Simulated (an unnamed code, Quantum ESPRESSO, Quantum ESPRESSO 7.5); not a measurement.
# Charging Ti(0001), 4 layers, one monolayer of Na on fcc sites

Aim: potential against charge for Ti(0001), 4 layers, one monolayer of Na on fcc sites facing a metal electrode, and the capacitance that follows.

Main program and level: Quantum ESPRESSO 7.5; plane-wave DFT, PBE, GBRV ultrasoft pseudopotentials (geometry by the unnamed code with PAW datasets; geometry under PBE).

### Step 1. Set-up

The cell holds 5 atoms: 4 Ti and 1 Na. Cell: a = 2.950 Å, b = 2.950 Å, c = 25.027 Å, α = 90.0°, β = 90.0°, γ = 60.0°. It derives from Ti. Vacuum lies along c.

### Step 2. Geometry from the unnamed code

A relaxation in the unnamed code fixes the structure of this slab for the runs on it.

input.yaml

```yaml
crystal:
  lattice:
    - [2.95, 0.0, 0.0]
    - [1.475, 2.5547749412, 0.0]
    - [0.0, 0.0, 25.0269]
  atoms:
    - { symbol: Ti, position: [0.6666666667, 0.6666666667, 0.3116646488] }
    - { symbol: Ti, position: [0.0, 0.0, 0.4052559446] }
    - { symbol: Ti, position: [0.6666666667, 0.6666666667, 0.4988472404] }
    - { symbol: Ti, position: [0.0, 0.0, 0.5924385361] }
    - { symbol: Na, position: [0.3333333333, 0.3333333333, 0.703507275] }
kpoints:
  mp_grid: { grid: [12, 12, 1] }
hamiltonian:
  xc: pbe
scf:
  occupations: { method: fermi_dirac, width: 0.1 }
  convergence: { dr2_threshold: 1.0e-08 }
efield:
  axis: 3
  dipole_correction: true
  ramp_position: 0.97
  ramp_width: 0.04
relax:
  f_tol: 0.01
  constraints: [{ sites: [0, 1] }]
output:
  write_potential: true
  write_density: true
  volumetric_format: npy
```

The run is started by

```console
$ dft run input.yaml --threads 4 --pin off --max-ram 8192MiB --backend cpu --events-out ev --progress --plain --runs-dir out
```

Numbers of over 12 decimals in the logs are rounded to 6 here.

The program printed:

```text
Engine: dft, aarch64-unknown-linux-gnu
Pseudopotentials: kind: paw
Pseudopotential: Ti, paw, valence charge 12, recommended cutoff 420 eV (normal), Ti.paw
Pseudopotential: Na, paw, valence charge 9, recommended cutoff 420 eV (normal), Na.paw
Functional definition: PBE
  parameter kappa = 0.804
  parameter beta = 0.066725
  exchange = pbe_x(kappa = kappa, mu = beta*pi^2/3)
  correlation = pbe_c(beta = beta)
Crystal: 5 atoms, lattice volume = 188.617 Å³
Basis set: ecut = 420 eV, 3611 PW (Γ), exchange–correlation on 40×40×360 points (8 copies of the dense FFT grid, shifted against one another)
Bands: 35, of which v1, the nominal top of the filled ones, is band 29 counted from 1 (28 counted from 0)
Symmetry: 6 space group operations
Space group: P3m1 (ITA 156), of the structure as read, at distance tolerance 5.7e-5 Å
k-points: 19 of 144 (time reversal used)
Non-local potential: Ti, projectors of the file, l = 0: 3, l = 1: 2, l = 2: 3, l = 3: 1
Non-local potential: Na, projectors of the file, l = 0: 3, l = 1: 2, l = 2: 1
PAW form: soft (Blöchl's): semilocal exchange-correlation on the pseudo side does not see the compensation charge
PAW one-centre angular grid: Ti, 590 points (default); XC on 64 Gauss nodes
PAW one-centre angular grid: Na, 110 points (default); XC on 64 Gauss nodes
Initial density: superposition of atomic densities (neutral atoms: chi_scale 0, normalization atom), corrected by the library's trained network
Initial wavefunctions: pseudopotential atomic-orbital guess
Functional: x = pbe(κ = 0.804, μ = 0.219515), c = pbe(β = 0.066725)
SCF iter   1: F=—  HF=-11483.461125 eV  |F-HF|=—  |Δ(HF+E_count)|=         —  Δρ=9.30e-3  dr2=6.19e0  ethr=1.77e-3  p=0.082 e·Å  D=7.82e-2 V/Å  ΔV_dip=-1.96 eV  dr2_dipole=5.38e0  V_vac-E_F(+/−)=2.22/4.18 eV  ⟨swp⟩=8.7  Hψ=3184  notcnv=0
efield: sawtooth ramp at fractional position 0.9700 (set: `efield.ramp_position`, or a place that a band, a saddle search or an elastic batch's reference lends), width 0.0400; the density the first Hamiltonian is built on has a dipole p = 0.082 e·Å; the dipole correction subtracts the counter field D = 7.82e-2 V/Å, which shifts the + side's vacuum level by -1.96 eV against the − side's; the planar-averaged density in the ramp window peaks in size at 1.7e-4 e/Å³
preconditioner: auto → LDOS  [metal: Δε(μ)=0.029 eV  Ē_g=2.282 eV  σ=0.100 eV  W_gap=0.07  n_scr=16 (ndim 8)  ℏωp=11.1 eV  f_vac=0.459  D(μ)=7.22/eV (n_scr^D=62)  β→1.0]
SCF iter   2: F=—  HF=-11483.268632 eV  |F-HF|=—  |Δ(HF+E_count)|=   1.92e-1  Δρ=3.43e-3  dr2=2.69e-1  ethr=1.77e-3  p=0.043 e·Å  D=4.14e-2 V/Å  ΔV_dip=-1.04 eV  dr2_dipole=2.04e-1  V_vac-E_F(+/−)=3.33/4.36 eV  ⟨swp⟩=2.2  Hψ=872  notcnv=0
SCF iter   3: F=—  HF=-11483.271396 eV  |F-HF|=—  |Δ(HF+E_count)|=   2.76e-3  Δρ=1.12e-3  dr2=4.57e-2  ethr=4.72e-4  p=0.049 e·Å  D=4.72e-2 V/Å  ΔV_dip=-1.18 eV  dr2_dipole=4.02e-2  V_vac-E_F(+/−)=3.20/4.38 eV  ⟨swp⟩=2.0  Hψ=715  notcnv=0
SCF iter   4: F=—  HF=-11483.270413 eV  |F-HF|=—  |Δ(HF+E_count)|=   9.83e-4  Δρ=3.44e-4  dr2=3.84e-3  ethr=8.01e-5  p=0.047 e·Å  D=4.47e-2 V/Å  ΔV_dip=-1.12 eV  dr2_dipole=2.19e-3  V_vac-E_F(+/−)=3.28/4.40 eV  ⟨swp⟩=1.6  Hψ=684  notcnv=0
SCF iter   5: F=—  HF=-11483.270209 eV  |F-HF|=—  |Δ(HF+E_count)|=   2.04e-4  Δρ=1.11e-4  dr2=4.37e-4  ethr=6.74e-6  p=0.045 e·Å  D=4.32e-2 V/Å  ΔV_dip=-1.08 eV  dr2_dipole=1.75e-4  V_vac-E_F(+/−)=3.32/4.40 eV  ⟨swp⟩=2.0  Hψ=806  notcnv=0
SCF iter   6: F=—  HF=-11483.270218 eV  |F-HF|=—  |Δ(HF+E_count)|=   9.74e-6  Δρ=5.61e-5  dr2=3.29e-5  ethr=7.67e-7  p=0.044 e·Å  D=4.26e-2 V/Å  ΔV_dip=-1.07 eV  dr2_dipole=1.17e-5  V_vac-E_F(+/−)=3.34/4.41 eV  ⟨swp⟩=1.8  Hψ=751  notcnv=0
SCF iter   7: F=—  HF=-11483.270196 eV  |F-HF|=—  |Δ(HF+E_count)|=   2.22e-5  Δρ=2.04e-5  dr2=3.80e-6  ethr=5.76e-8  p=0.044 e·Å  D=4.23e-2 V/Å  ΔV_dip=-1.06 eV  dr2_dipole=5.29e-7  V_vac-E_F(+/−)=3.35/4.41 eV  ⟨swp⟩=2.2  Hψ=851  notcnv=0
SCF iter   8: F=—  HF=-11483.270227 eV  |F-HF|=—  |Δ(HF+E_count)|=   3.06e-5  Δρ=1.82e-5  dr2=1.92e-6  ethr=6.67e-9  p=0.044 e·Å  D=4.21e-2 V/Å  ΔV_dip=-1.05 eV  dr2_dipole=8.12e-7  V_vac-E_F(+/−)=3.35/4.41 eV  ⟨swp⟩=2.1  Hψ=870  notcnv=0
SCF iter   9: F=—  HF=-11483.270227 eV  |F-HF|=—  |Δ(HF+E_count)|=   4.80e-8  Δρ=2.57e-6  dr2=3.21e-8  ethr=3.36e-9  p=0.044 e·Å  D=4.20e-2 V/Å  ΔV_dip=-1.05 eV  dr2_dipole=4.57e-9  V_vac-E_F(+/−)=3.36/4.41 eV  ⟨swp⟩=2.1  Hψ=821  notcnv=0
SCF iter  10: F=-11483.270227 eV  HF=-11483.270227 eV  |F-HF|=1.11e-10  |Δ(HF+E_count)|=   1.72e-8  Δρ=1.03e-6  dr2=2.27e-9  ethr=1.75e-11  p=0.044 e·Å  D=4.20e-2 V/Å  ΔV_dip=-1.05 eV  dr2_dipole=4.68e-13  V_vac-E_F(+/−)=3.36/4.41 eV  ⟨swp⟩=9.7  Hψ=4423  notcnv=0
WARN: efield: at this solve's end the planar-averaged density reaches 1.41e-5 e/Å³ inside the ramp window [0.9300, 0.0500] (bound 1e-5 e/Å³); the window's nearer edge stands 5.67 Å from this solve's nearest atom along the axis. Its work functions, free energy, forces, stress, dipole, levels and responses can be off, and this figure does not tell by how much. A short vacuum, a low `basis.ecutwfc` or `basis.ecutrho_ratio` and negative occupations (`scf.occupations.method`) can put density there. See the manual's quickstart, § The vacuum guard
SCF 1 converged in 10 iterations: F = -11483.270227 eV  dr2 = 2.27e-9
  greatest PAW one-centre occupation: 0.999 electrons in one spin orbital (limit 2), on the Na atom at site 4 (counted from 0), in its partial waves of l = 0
relax step   1: F+E_penalty+E_count = -11483.27022676 eV  Δ(F+E_penalty+E_count) = +0.000e0 eV  max|allowed force component| = 5.074e-1 eV/Å  Δτ_max = 0.0000 Å  (10 SCF iters, accepted)
Initial density: handed on by an earlier stage of this run
Initial wavefunctions: those handed on with the density
iter 1 solved again at ethr=3.02e-3 eV; its pass at ethr=3.10e-3 eV (dr2=1.72e0 eV) is discarded
SCF iter   1: F=—  HF=-11483.391080 eV  |F-HF|=—  |Δ(HF+E_count)|=         —  Δρ=1.12e-2  dr2=1.54e0  ethr=3.02e-3  p=0.044 e·Å  D=4.20e-2 V/Å  ΔV_dip=-1.05 eV  dr2_dipole=2.77e-2  V_vac-E_F(+/−)=3.36/4.41 eV  ⟨swp⟩=1.0  Hψ=2500  notcnv=0
efield: sawtooth ramp at fractional position 0.9700 (set: `efield.ramp_position`, or a place that a band, a saddle search or an elastic batch's reference lends), width 0.0400; the density the first Hamiltonian is built on has a dipole p = 0.044 e·Å; the dipole correction subtracts the counter field D = 4.20e-2 V/Å, which shifts the + side's vacuum level by -1.05 eV against the − side's; the planar-averaged density in the ramp window peaks in size at 1.4e-5 e/Å³
[...]
SCF 2 converged in 10 iterations: F = -11483.297541 eV  dr2 = 4.37e-9
relax step   2: F+E_penalty+E_count = -11483.29754121 eV  Δ(F+E_penalty+E_count) = -2.731e-2 eV  max|allowed force component| = 2.772e-1 eV/Å  Δτ_max = 0.1509 Å  (10 SCF iters, accepted)
iter 1 solved again at ethr=7.37e-4 eV; its pass at ethr=3.10e-3 eV (dr2=4.20e-1 eV) is discarded
SCF iter   1: F=—  HF=-11483.321121 eV  |F-HF|=—  |Δ(HF+E_count)|=         —  Δρ=5.39e-3  dr2=5.29e-1  ethr=7.37e-4  p=0.040 e·Å  D=3.86e-2 V/Å  ΔV_dip=-0.96 eV  dr2_dipole=5.68e-2  V_vac-E_F(+/−)=3.45/4.41 eV  ⟨swp⟩=1.1  Hψ=2208  notcnv=0
efield: sawtooth ramp at fractional position 0.9700 (set: `efield.ramp_position`, or a place that a band, a saddle search or an elastic batch's reference lends), width 0.0400; the density the first Hamiltonian is built on has a dipole p = 0.040 e·Å; the dipole correction subtracts the counter field D = 3.86e-2 V/Å, which shifts the + side's vacuum level by -0.96 eV against the − side's; the planar-averaged density in the ramp window peaks in size at 9.6e-6 e/Å³
eigensolver tolerance schedule calibrated: the retry pair's looser diagonalisation under-reported the residual by θ = 0.21 (0.33/decade); ethr = c·dr2/N_el runs at the constant in force after the calibration composes with the one it found (an armed cap, an earlier calibration), c = 9.2e-3
preconditioner: auto → LDOS  [metal: Δε(μ)=0.031 eV  Ē_g=2.296 eV  σ=0.100 eV  W_gap=0.08  n_scr=16 (ndim 8)  ℏωp=11.1 eV  f_vac=0.454  D(μ)=7.64/eV (n_scr^D=74)  β→1.0]
SCF iter   2: F=—  HF=-11483.306465 eV  |F-HF|=—  |Δ(HF+E_count)|=   1.47e-2  Δρ=2.25e-3  dr2=4.38e-2  ethr=8.52e-5  p=0.040 e·Å  D=3.83e-2 V/Å  ΔV_dip=-0.96 eV  dr2_dipole=4.37e-4  V_vac-E_F(+/−)=3.47/4.42 eV  ⟨swp⟩=2.1  Hψ=921  notcnv=0
SCF iter   3: F=—  HF=-11483.305122 eV  |F-HF|=—  |Δ(HF+E_count)|=   1.34e-3  Δρ=6.45e-4  dr2=3.14e-3  ethr=7.05e-6  p=0.040 e·Å  D=3.83e-2 V/Å  ΔV_dip=-0.96 eV  dr2_dipole=5.90e-7  V_vac-E_F(+/−)=3.46/4.42 eV  ⟨swp⟩=2.5  Hψ=1150  notcnv=0
SCF iter   4: F=—  HF=-11483.304848 eV  |F-HF|=—  |Δ(HF+E_count)|=   2.74e-4  Δρ=1.28e-4  dr2=4.95e-5  ethr=5.06e-7  p=0.040 e·Å  D=3.85e-2 V/Å  ΔV_dip=-0.96 eV  dr2_dipole=2.88e-7  V_vac-E_F(+/−)=3.46/4.42 eV  ⟨swp⟩=2.9  Hψ=1271  notcnv=0
SCF iter   5: F=—  HF=-11483.304804 eV  |F-HF|=—  |Δ(HF+E_count)|=   4.44e-5  Δρ=5.72e-5  dr2=1.04e-5  ethr=7.97e-9  p=0.040 e·Å  D=3.86e-2 V/Å  ΔV_dip=-0.96 eV  dr2_dipole=1.94e-8  V_vac-E_F(+/−)=3.45/4.42 eV  ⟨swp⟩=3.1  Hψ=1388  notcnv=0
SCF iter   6: F=—  HF=-11483.304804 eV  |F-HF|=—  |Δ(HF+E_count)|=   2.71e-7  Δρ=1.31e-5  dr2=6.70e-7  ethr=1.67e-9  p=0.040 e·Å  D=3.86e-2 V/Å  ΔV_dip=-0.97 eV  dr2_dipole=7.15e-8  V_vac-E_F(+/−)=3.45/4.42 eV  ⟨swp⟩=2.6  Hψ=1288  notcnv=0
SCF iter   7: F=—  HF=-11483.304804 eV  |F-HF|=—  |Δ(HF+E_count)|=   3.05e-7  Δρ=4.40e-6  dr2=1.04e-7  ethr=1.08e-10  p=0.040 e·Å  D=3.87e-2 V/Å  ΔV_dip=-0.97 eV  dr2_dipole=5.08e-9  V_vac-E_F(+/−)=3.45/4.42 eV  ⟨swp⟩=3.5  Hψ=1618  notcnv=0
SCF iter   8: F=—  HF=-11483.304804 eV  |F-HF|=—  |Δ(HF+E_count)|=   2.87e-8  Δρ=2.23e-6  dr2=4.14e-8  ethr=1.68e-11  p=0.040 e·Å  D=3.87e-2 V/Å  ΔV_dip=-0.97 eV  dr2_dipole=8.57e-9  V_vac-E_F(+/−)=3.45/4.42 eV  ⟨swp⟩=3.5  Hψ=1579  notcnv=0
SCF iter   9: F=-11483.304804 eV  HF=-11483.304804 eV  |F-HF|=1.51e-9  |Δ(HF+E_count)|=   1.60e-9  Δρ=9.13e-7  dr2=2.96e-9  ethr=1.61e-12  p=0.040 e·Å  D=3.87e-2 V/Å  ΔV_dip=-0.97 eV  dr2_dipole=3.84e-10  V_vac-E_F(+/−)=3.45/4.42 eV  ⟨swp⟩=6.4  Hψ=4379  notcnv=0
WARN: efield: at this solve's end the planar-averaged density reaches 1.08e-5 e/Å³ inside the ramp window [0.9300, 0.0500] (bound 1e-5 e/Å³), and -1.46e-6 e/Å³ on another of its planes; the window's nearer edge stands 5.62 Å from this solve's nearest atom along the axis. Its work functions, free energy, forces, stress, dipole, levels and responses can be off, and this figure does not tell by how much. A short vacuum, a low `basis.ecutwfc` or `basis.ecutrho_ratio` and negative occupations (`scf.occupations.method`) can put density there. See the manual's quickstart, § The vacuum guard
SCF 3 converged in 9 iterations: F = -11483.304804 eV  dr2 = 2.96e-9
relax step   3: F+E_penalty+E_count = -11483.30480420 eV  Δ(F+E_penalty+E_count) = -7.263e-3 eV  max|allowed force component| = 8.982e-3 eV/Å  Δτ_max = 0.0701 Å  (9 SCF iters, accepted)
NSCF: frozen V_eff on 19 k-points
the search or the solves at the SCF's close seem to have found levels that the self-consistency loop had missed (the run counts 1). By its estimate they hold 6.92e-6 electrons. The energies and the density leave them out; if the run goes on with those levels, later outputs use occupations computed again with them
WARN: The output density's exchange-correlation potential varies sharply where the density is thin. Do not read a vacuum level from v_tot or v_xc, or from such a field of the output density. On a cell that repeats whose density bears no net charge and no dipole along the vacuum's axis use v_es (v_loc + v_h of the components); under efield.dipole_correction with no amplitude use v_es + v_field, which holds any externa [...]
SCF converged after 9 iterations
Free energy (F): -11483.304804 eV
Harris-Foulkes:  -11483.304804 eV  (|F-HF|=1.51e-9)
Internal energy: -11483.049140 eV  (E = F + TS)
E sigma→0 (E₀):  -11483.176972 eV
Entropy (-TS):   -0.255664 eV (-51.133 meV/atom)
Fermi energy:    3.554409 eV
Dipole field:    D = 0.038749 V/Å  (p = 0.040391 e·Å, saw-weighted, corrected)
Work function:   Φ+ = 3.4472 eV   Φ− = 4.4173 eV
Levels:          The Fermi level and band energies are counted from a zero that moves with the ramp; work functions are not
Vacuum region:   at the solve's end the planar-averaged density reaches 1.08e-5 e/Å³ inside the ramp window [0.9300, 0.0500] (bound 1e-5 e/Å³), and -1.46e-6 e/Å³ on another of its planes
--- Per-component energies (eV) ---
  E_band       = -1325.719381
  E_kinetic    = 1206.958224
  E_local      = -51856.230236  (includes V_loc(G=0)·N_el)
  E_nonlocal   = 149.351159
  E_hartree    = 25216.147571
  E_xc         = -426.350138
  E_vxc        = -534.470799  (∫ρ·V_xc dr)
  E_paw        = -4453.634611  (= ΣΔE_a)
  E_vpaw       = -723.528541  (= ΣTr[D̂ρ^β])
  E_aug_tail   = 0.000454  (compensation charges beyond the density's cutoff)
  E_efield     = 0.000783  (sawtooth field / dipole correction)
  E_vefield    = -0.095743  (∫n·V_field dr)
  E_ewald      = 18680.707654
  E_smearing   = -0.255664  (= −TS)
  E_closure    = -0.000000  (closes the sum)
  Σ components = -11483.304804   (vs F -11483.304804, Δ=0.00e0)
--- Forces (eV/Å), atoms counted from 1 ---
  atom   1  Ti    -0.00000000     0.00000000     0.58209341
  atom   2  Ti     0.00000000    -0.00000000    -0.56856697
  atom   3  Ti     0.00000000     0.00000000    -0.00527389
  atom   4  Ti    -0.00000000    -0.00000000    -0.00898195
  atom   5  Na    -0.00000000    -0.00000000     0.00070778
  max |Σ_I F_I| component: 2.16e-5 eV/Å
--- Band table (eV; the first three rows and the last of 19) ---
  k-point 0: bands = [... 25 lower, 3.2221, 3.4756, 3.9533, 4.0170, 4.2502, 4.2502, 4.2886, 4.2886, ... 2 higher]
  k-point 1: bands = [... 25 lower, 3.2529, 3.4512, 3.7530, 3.9079, 4.1240, 4.1488, 4.3533, 4.3627, ... 2 higher]
  k-point 2: bands = [... 25 lower, 3.0911, 3.3128, 3.4604, 3.7091, 3.8334, 3.9447, 4.2533, 4.4406, ... 2 higher]
  k-point 18: bands = [... 25 lower, 2.7525, 2.8668, 3.4846, 3.4957, 3.5475, 3.6608, 3.7253, 3.8377, ... 2 higher]
--- Relaxed structure (3 steps of the walk, 3 accepted, 0 SCFs on fresh bases) ---
  F+E_penalty+E_count = -11483.30480420 eV   max|allowed force component| = 8.982e-3 eV/Å
  atoms:
    - { symbol: Ti, position: [0.666667, 0.666667, 0.311665] }
    - { symbol: Ti, position: [-1.850371707762447e-17, -1.850371707762447e-17, 0.4052559446] }
    - { symbol: Ti, position: [0.666667, 0.666667, 0.500523] }
    - { symbol: Ti, position: [-1.8503717077624478e-17, -1.8503717077624456e-17, 0.589210] }
    - { symbol: Na, position: [0.333333, 0.333333, 0.705612] }
```

It took 8.7 s on 4 threads of Arm Neoverse V2, shared host; peak memory 0.49 GiB.

Relaxation path:

| step | energy less that of the first step (eV) | largest force component (eV/Å) |
| --- | --- | --- |
| 1 | 0.0000 | 0.5074 |
| 2 | -0.0273 | 0.2772 |
| 3 | -0.0346 | 0.0090 |

Forces are held to the 6 operations that the run works with; a distortion that breaks them can't arise in this run.

The atoms that moved most (Å):

| atom | dx | dy | dz | length |
| --- | --- | --- | --- | --- |
| Ti4 | 0.000 | 0.000 | -0.081 | 0.081 |
| Na5 | 0.000 | 0.000 | 0.053 | 0.053 |
| Ti3 | 0.000 | 0.000 | 0.042 | 0.042 |

Final coordinates:

```xyz
5
Lattice="2.9500 0.0000 0.0000 1.4750 2.5548 0.0000 0.0000 0.0000 25.0269" Properties=species:S:1:pos:R:3
Ti    2.9500    1.7032    7.8000
Ti    0.0000    0.0000   10.1423
Ti    2.9500    1.7032   12.5265
Ti    0.0000    0.0000   14.7461
Na    1.4750    0.8516   17.6593
```

The relaxation lowers the energy by 7 meV an atom. Held were the atoms numbered 1 and 2; the forces quoted are those on the free ones.

This step gave:

* free energy: -11483.3048 eV
* energy at zero smearing: -11483.1770 eV
* smearing term TS: 0.2557 eV
* Fermi energy: 3.554 eV
* symmetry operations: 6
* work function of the upper face: 3.447 eV
* work function of the lower face: 4.417 eV
* dipole along the normal: 0.04039 e·Å

(Continued in part 2 of 6.)

[Logs are printed without paths, hosts, clocks, repeated set-up lines and the standing remarks that a program may print on its own settings, such as how far it seeks lower states.]

[Hosts, paths, dates, database ids (printed as entryN), source tags and the programs' standing remarks are cut or masked in the printed files.]

[Maps of the electrostatic potential energy from the unnamed code leave out the sawtooth potential of an applied field or a dipole correction, so their vacuum need not be flat; planar profiles and work functions include it.]
